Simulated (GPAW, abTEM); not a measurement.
# MgCl2 monolayer, F on a Cl site: the scripts behind a bonding study

Short scripts, each with its output. The sheet lies in the middle of a cell with vacuum above and below.

**1. Build the all-electron density and subtract free atoms**

```text
cell
1.0
    11.010000000    0.000000000    0.000000000
     0.000000000   12.713252928    0.000000000
     0.000000000    0.000000000   11.950000000
Mg Cl F
12 23 1
Direct
0.999759541 0.001867441 0.500701225
0.168711805 0.252513672 0.502255733
0.999993445 0.499929770 0.504034435
0.166436895 0.750096168 0.503628887
0.334767388 0.997986160 0.502541110
0.500041243 0.250590957 0.502479751
0.344178391 0.506073518 0.504792978
0.499753761 0.738683090 0.504346498
0.665091558 0.998027060 0.502466479
0.831305374 0.252576152 0.501405678
0.655753736 0.505998847 0.504506723
0.833197485 0.749794277 0.503457186
0.167930474 0.083880503 0.616150875
0.000003880 0.168936375 0.387539839
0.999745515 0.333839332 0.617146127
0.169209741 0.419013467 0.390541046
0.171464606 0.583945692 0.618673092
0.999715252 0.666057621 0.389641927
0.999808690 0.834850773 0.616758292
0.167521621 0.916038216 0.387941825
0.500042335 0.082716772 0.617169905
0.334606565 0.166712604 0.388420004
0.337118025 0.338307453 0.618366621
0.499647104 0.416058519 0.384881019
0.331023388 0.667207406 0.385015885
0.335737002 0.828264903 0.618198395
0.500034022 0.912187468 0.389968208
0.832175770 0.084375416 0.615951061
0.665355771 0.166939203 0.388007787
0.662890937 0.338210879 0.617997694
0.830097447 0.419599845 0.390567277
0.828288627 0.584170990 0.618946578
0.668396991 0.667440825 0.385077214
0.663865517 0.828195566 0.618135739
0.832380479 0.916352076 0.388087255
0.499643795 0.583897870 0.565928709
```

```python
import numpy as np
from ase.io import read
from ase.units import Bohr
from gpaw import GPAW, PW, FermiDirac
from gpaw.calculator import GPAW as OldGPAW
from gpaw.mpi import serial_comm, world
from scipy.special import erfc
from scipy.spatial import cKDTree

atoms = read("cell.vasp")
atoms.calc = GPAW(mode=PW(500), xc="PBE", kpts={"size": (1, 1, 1), "gamma": True},
                 occupations=FermiDirac(0.05), maxiter=160, symmetry={"tolerance": 1e-5}, txt="scf.txt")
atoms.get_potential_energy()
rho = atoms.calc.get_all_electron_density(gridrefinement=2)
moments = atoms.get_magnetic_moments() if atoms.calc.get_number_of_spins() == 2 else np.zeros(len(atoms))
total = atoms.get_magnetic_moment() if moments.any() else 0.0
if world.rank == 0:
    free = OldGPAW(mode=PW(500), xc="PBE", txt=None, communicator=serial_comm)
    neutral = atoms.copy()
    neutral.set_initial_magnetic_moments(None)
    free.initialize(neutral)
    free.set_positions(neutral)
    drho = rho - free.get_all_electron_density(gridrefinement=2)
    # GPAW starts from confined atoms: exchange their smooth part for that of the datasets' free atoms
    h = np.stack(np.meshgrid(*[np.fft.fftfreq(n, 1 / n) for n in drho.shape], indexing="ij"), -1)
    gabs = np.linalg.norm(h @ atoms.cell.reciprocal(), axis=-1)
    tails = np.fft.fftn(free.get_pseudo_density(gridrefinement=2))
    g, form, v0 = np.linspace(0, gabs.max(), 1500), {}, 0
    for e in set(atoms.symbols):
        idx = atoms.symbols.search(e)
        d = free.setups[idx[0]].data
        r, w = d.rgd.r_g * Bohr, d.rgd.r_g**2 * d.rgd.dr_g
        j0 = np.sinc(2 * g[:, None] * r)
        smooth = sum(f * p**2 for f, p in zip(d.f_j, d.phit_jg)) + np.sqrt(4 * np.pi) * d.nct_g
        full = sum(f * p**2 for f, p in zip(d.f_j, d.phi_jg)) + np.sqrt(4 * np.pi) * d.nc_g
        phase = sum(np.exp(-2j * np.pi * h @ s) for s in atoms.get_scaled_positions()[idx])
        tails -= np.interp(gabs, g, j0 @ (smooth * w)) * phase * drho.size / atoms.get_volume()
        form[e] = j0 @ (full * w)
        v0 += 2 * np.pi / 3 * 14.3996 * (full * w * r**2).sum() * len(idx)  # V A^3
    tails *= 0.5 * erfc((gabs - 1.8) / 0.25)  # the tails differ at long wavelengths alone
    drho += np.fft.ifftn(tails).real  # crystal minus superposed spherical free atoms
    np.save("drho.npy", drho)
    dv = atoms.get_volume() / drho.size
    print("grid", drho.shape, " electrons %.3f" % (rho.sum() * dv), " moved by bonding %.3f e" % (abs(drho).sum() * dv / 2))
    pts = np.indices(drho.shape).reshape(3, -1).T / drho.shape @ atoms.cell
    shifts = (np.indices((3, 3, 3)).reshape(3, -1).T - 1) @ atoms.cell
    images = (atoms.positions[None] + shifts[:, None]).reshape(-1, 3)
    dist, idx = cKDTree(images).query(pts, k=4)
    out = drho.ravel()[dist[:, 0] > 0.5]
    print("deformation density beyond 0.5 A of the nuclei: max %.3f, min %.3f e/A^3" % (out.max(), out.min()))
    tie = dist < dist[:, :1] + 1e-4
    q = -np.bincount((idx % len(atoms))[tie], (drho.ravel()[:, None] / tie.sum(1, keepdims=True) * tie)[tie], len(atoms)) * dv
    print("atom        x       y       z   Voronoi charge  moment")
    for a, s, c, m in zip(atoms, atoms.get_scaled_positions(), q, moments):
        print("%-2s%-3d %7.4f %7.4f %7.4f %10.3f %10.2f" % (a.symbol, a.index + 1, *s, c, m))
    np.savez("free.npz", g=g, **form)
    print("mean inner potential of superposed free atoms %.3f V" % (v0 / atoms.get_volume()))
    print("total magnetic moment %.3f muB" % total)
```

```console
$ OMP_NUM_THREADS=1 mpirun -n 4 gpaw python run.py > gpaw.log
```

```text
grid (120, 140, 126)  electrons 544.000  moved by bonding 6.628 e
deformation density beyond 0.5 A of the nuclei: max 0.201, min -0.070 e/A^3
atom        x       y       z   Voronoi charge  moment
Mg1    0.9998  0.0019  0.5007      0.362       0.00
Mg2    0.1687  0.2525  0.5023      0.365       0.00
Mg3    1.0000  0.4999  0.5040      0.366       0.00
Mg4    0.1664  0.7501  0.5036      0.356       0.00
Mg5    0.3348  0.9980  0.5025      0.363       0.00
Mg6    0.5000  0.2506  0.5025      0.356       0.00
Mg7    0.3442  0.5061  0.5048      0.373       0.00
Mg8    0.4998  0.7387  0.5043      0.373       0.00
Mg9    0.6651  0.9980  0.5025      0.364       0.00
Mg10   0.8313  0.2526  0.5014      0.364       0.00
Mg11   0.6558  0.5060  0.5045      0.374       0.00
Mg12   0.8332  0.7498  0.5035      0.356       0.00
Cl13   0.1679  0.0839  0.6162     -0.183       0.00
Cl14   0.0000  0.1689  0.3875     -0.180       0.00
Cl15   0.9997  0.3338  0.6171     -0.180       0.00
Cl16   0.1692  0.4190  0.3905     -0.189       0.00
Cl17   0.1715  0.5839  0.6187     -0.185       0.00
Cl18   0.9997  0.6661  0.3896     -0.177       0.00
Cl19   0.9998  0.8349  0.6168     -0.180       0.00
Cl20   0.1675  0.9160  0.3879     -0.178       0.00
Cl21   0.5000  0.0827  0.6172     -0.181       0.00
Cl22   0.3346  0.1667  0.3884     -0.180       0.00
Cl23   0.3371  0.3383  0.6184     -0.184       0.00
Cl24   0.4996  0.4161  0.3849     -0.180       0.00
Cl25   0.3310  0.6672  0.3850     -0.180       0.00
Cl26   0.3357  0.8283  0.6182     -0.185       0.00
Cl27   0.5000  0.9122  0.3900     -0.188       0.00
Cl28   0.8322  0.0844  0.6160     -0.183       0.00
Cl29   0.6654  0.1669  0.3880     -0.180       0.00
Cl30   0.6629  0.3382  0.6180     -0.185       0.00
Cl31   0.8301  0.4196  0.3906     -0.190       0.00
Cl32   0.8283  0.5842  0.6189     -0.186       0.00
Cl33   0.6684  0.6674  0.3851     -0.178       0.00
Cl34   0.6639  0.8282  0.6181     -0.184       0.00
Cl35   0.8324  0.9164  0.3881     -0.179       0.00
F 36   0.4996  0.5839  0.5659     -0.177       0.00
mean inner potential of superposed free atoms 4.983 V
total magnetic moment 0.000 muB
```

Time: 3.4 min on 4 cores of Arm Neoverse N1 (shared host), peak memory 2.1 GiB.

**2. Scan a probe**

```python
import abtem
import numpy as np
from ase.build import make_supercell
from ase.io import read

abtem.config.set({"dask.lazy": False, "fft": "fftw", "diagnostics.progress_bar": False})
M = [[1, 0, 0], [0, 1, 0], [0, 0, 1]]  # rows: x, y and beam direction in the primitive cell's axes
unit = make_supercell(read("cell.vasp"), M)
unit.set_cell(list(unit.cell.lengths()) + [90, 90, 90], scale_atoms=True)
unit.positions[:, 2] += 0.7723  # keeps atomic planes off the slice boundaries
unit.wrap()
slab = unit * (2, 1, 1)
print(slab.get_chemical_formula(), "| box %.2f x %.2f x %.2f A" % tuple(slab.cell.lengths()))

# change of the potential by bonding, from the DFT deformation density (Poisson's equation term by term)
drho = np.load("drho.npy")
prim = read("cell.vasp")
h = np.stack(np.meshgrid(*[np.fft.fftfreq(n, 1 / n) for n in drho.shape], indexing="ij"), -1).reshape(-1, 3).astype(int)
g2 = ((h @ prim.cell.reciprocal()) ** 2).sum(1)
keep = (g2 > 0) & (g2 < 2.5**2)
shape = (79, 91, 72)
vg = np.zeros(shape, complex)
hm = h[keep] @ np.array(M).T
move = np.exp(-2j * np.pi * hm[:, 2] * (0.7723 / unit.cell[2, 2] - 0.5 / shape[2]))  # the same shift, sampled at mid-points
vg[tuple(hm.T % np.array(shape)[:, None])] = -14.3996 / np.pi * (np.fft.fftn(drho).ravel() / drho.size)[keep] / g2[keep] * move
dV = np.fft.ifftn(vg).real * vg.size
dV -= dV[:, :, 0].mean()  # zero in the vacuum
dV = dV.reshape(79, 91, 12, 6).mean(3) * unit.cell[2, 2] / 12  # V A, projected in each slice
dV = np.tile(dV.transpose(2, 0, 1), (1, 2, 1))


def build(atoms):
    p = abtem.Potential(atoms, gpts=(158, 91), slice_thickness=[slab.cell[2, 2] / 12] * 12,
                        parametrization="lobato", projection="finite", exit_planes=6).build()
    p.array[:] += BONDING * dV
    return p


def potentials():
    yield build(slab)  # atoms at rest


for label, BONDING in (("IAM", 0.0), ("DFT", 1.0)):
    print("=====", label)
    potential = build(slab)
    print("grid", potential.gpts, "slices", potential.num_slices)
    thickness = potential.exit_thicknesses
    probe = abtem.Probe(energy=60000, semiangle_cutoff=25, defocus=6)
    probe.grid.match(potential)
    print("wavelength %.5f A, largest angle on the grid %.0f mrad" % (probe.wavelength, min(probe.cutoff_angles)))
    detectors = {"ABF": (12, 25), "BF": (0, 12), "LAADF": (30, 80)}  # mrad
    columns = [  # name, x, y (A)
        ("F", 5.501, 7.423),
        ("Mg_1st", 5.502, 9.391),
        ("Cl_2nd", 3.696, 10.530),
        ("Cl_3rd", 5.505, 11.597),
        ("Mg_far", 11.007, 0.024),
        ("Cl_far", 0.000, 2.148),
        ("void", 6.056, 10.488),
    ]
    scan = abtem.GridScan(start=(0.0000, 0.0000), end=(11.0100, 12.7133), gpts=(24, 27), endpoint=False)
    dets = [abtem.AnnularDetector(*v) for v in detectors.values()] + [abtem.PixelatedDetector(max_angle=38)]
    runs = [probe.scan(p, scan=scan, detectors=dets, max_batch=32) for p in potentials()]
    out = [sum(x[1:], x[0]) / len(x) for x in zip(*runs)]
    images = dict(zip(detectors, out))
    images["iCOM"] = out[-1].center_of_mass().integrate_gradient()
    np.save(label + "_pacbed.npy", out[-1].array.mean(axis=(1, 2)))
    print("PACBED pixel %.3f x %.3f mrad" % out[-1].angular_sampling)
    for name, im in images.items():
        im = im.interpolate(sampling=0.1, boundary="periodic").gaussian_filter(0.35)
        np.save(label + "_" + name + ".npy", im.array)
        print(name, "signal at the columns" + (", fraction of the beam" if name in detectors else ""))
        print("  t (A)     mean" + "".join("%10s" % c[0][:9] for c in columns))
        for t, a in list(zip(thickness, im.array))[1:]:
            at = [a[round((x - 0.0000) / im.sampling[0]) % a.shape[0], round((y - 0.0000) / im.sampling[1]) % a.shape[1]] for _, x, y in columns]
            print("%7.1f %8.5f" % (t, a.mean()) + "".join("%10.5f" % v for v in at))
```

```console
$ python run.py
```

```text
Cl46F2Mg24 | box 22.02 x 12.71 x 11.95 A
===== IAM
grid (158, 91) slices 12
wavelength 0.04866 A, largest angle on the grid 115 mrad
PACBED pixel 2.210 x 3.828 mrad
ABF signal at the columns, fraction of the beam
  t (A)     mean         F    Mg_1st    Cl_2nd    Cl_3rd    Mg_far    Cl_far      void
    6.0  0.73560   0.73635   0.73636   0.73628   0.72949   0.73640   0.73006   0.73618
   12.0  0.73359   0.73335   0.73237   0.72793   0.72930   0.73280   0.72992   0.73516
BF signal at the columns, fraction of the beam
  t (A)     mean         F    Mg_1st    Cl_2nd    Cl_3rd    Mg_far    Cl_far      void
    6.0  0.25381   0.25479   0.25478   0.25483   0.25018   0.25475   0.25042   0.25401
   12.0  0.25300   0.25398   0.25309   0.25247   0.24997   0.25324   0.25024   0.25352
LAADF signal at the columns, fraction of the beam
  t (A)     mean         F    Mg_1st    Cl_2nd    Cl_3rd    Mg_far    Cl_far      void
    6.0  0.00156   0.00032   0.00033   0.00034   0.00847   0.00031   0.00806   0.00099
   12.0  0.00380   0.00339   0.00469   0.00874   0.00914   0.00433   0.00866   0.00220
iCOM signal at the columns
  t (A)     mean         F    Mg_1st    Cl_2nd    Cl_3rd    Mg_far    Cl_far      void
    6.0  0.00502   0.00245   0.00288   0.00243   0.01480   0.00290   0.01481   0.00430
   12.0  0.00502   0.00370   0.00706   0.01100   0.01102   0.00701   0.01096   0.00274
===== DFT
grid (158, 91) slices 12
wavelength 0.04866 A, largest angle on the grid 115 mrad
PACBED pixel 2.210 x 3.828 mrad
ABF signal at the columns, fraction of the beam
  t (A)     mean         F    Mg_1st    Cl_2nd    Cl_3rd    Mg_far    Cl_far      void
    6.0  0.73562   0.73638   0.73639   0.73631   0.72956   0.73644   0.73012   0.73620
   12.0  0.73359   0.73345   0.73227   0.72803   0.72933   0.73272   0.72994   0.73516
BF signal at the columns, fraction of the beam
  t (A)     mean         F    Mg_1st    Cl_2nd    Cl_3rd    Mg_far    Cl_far      void
    6.0  0.25382   0.25477   0.25475   0.25481   0.25020   0.25472   0.25044   0.25401
   12.0  0.25300   0.25398   0.25305   0.25245   0.25001   0.25319   0.25028   0.25352
LAADF signal at the columns, fraction of the beam
  t (A)     mean         F    Mg_1st    Cl_2nd    Cl_3rd    Mg_far    Cl_far      void
    6.0  0.00155   0.00031   0.00032   0.00033   0.00843   0.00031   0.00802   0.00098
   12.0  0.00380   0.00331   0.00479   0.00871   0.00910   0.00442   0.00863   0.00220
iCOM signal at the columns
  t (A)     mean         F    Mg_1st    Cl_2nd    Cl_3rd    Mg_far    Cl_far      void
    6.0  0.00500   0.00254   0.00301   0.00250   0.01454   0.00307   0.01456   0.00426
   12.0  0.00500   0.00337   0.00769   0.01072   0.01070   0.00753   0.01064   0.00271
```

Time: 41 s on 1 core of Arm Neoverse N1 (shared host), peak memory 0.67 GiB.

[Outputs are excerpts: Python notices, other lines and further rows are left out; steps that failed or that the build refused (PBEsol, TPSS) are not shown.]

[Logs are printed without paths, hosts, clocks, repeated set-up lines and the standing remarks that a program may print on its own settings, such as how far it seeks lower states.]
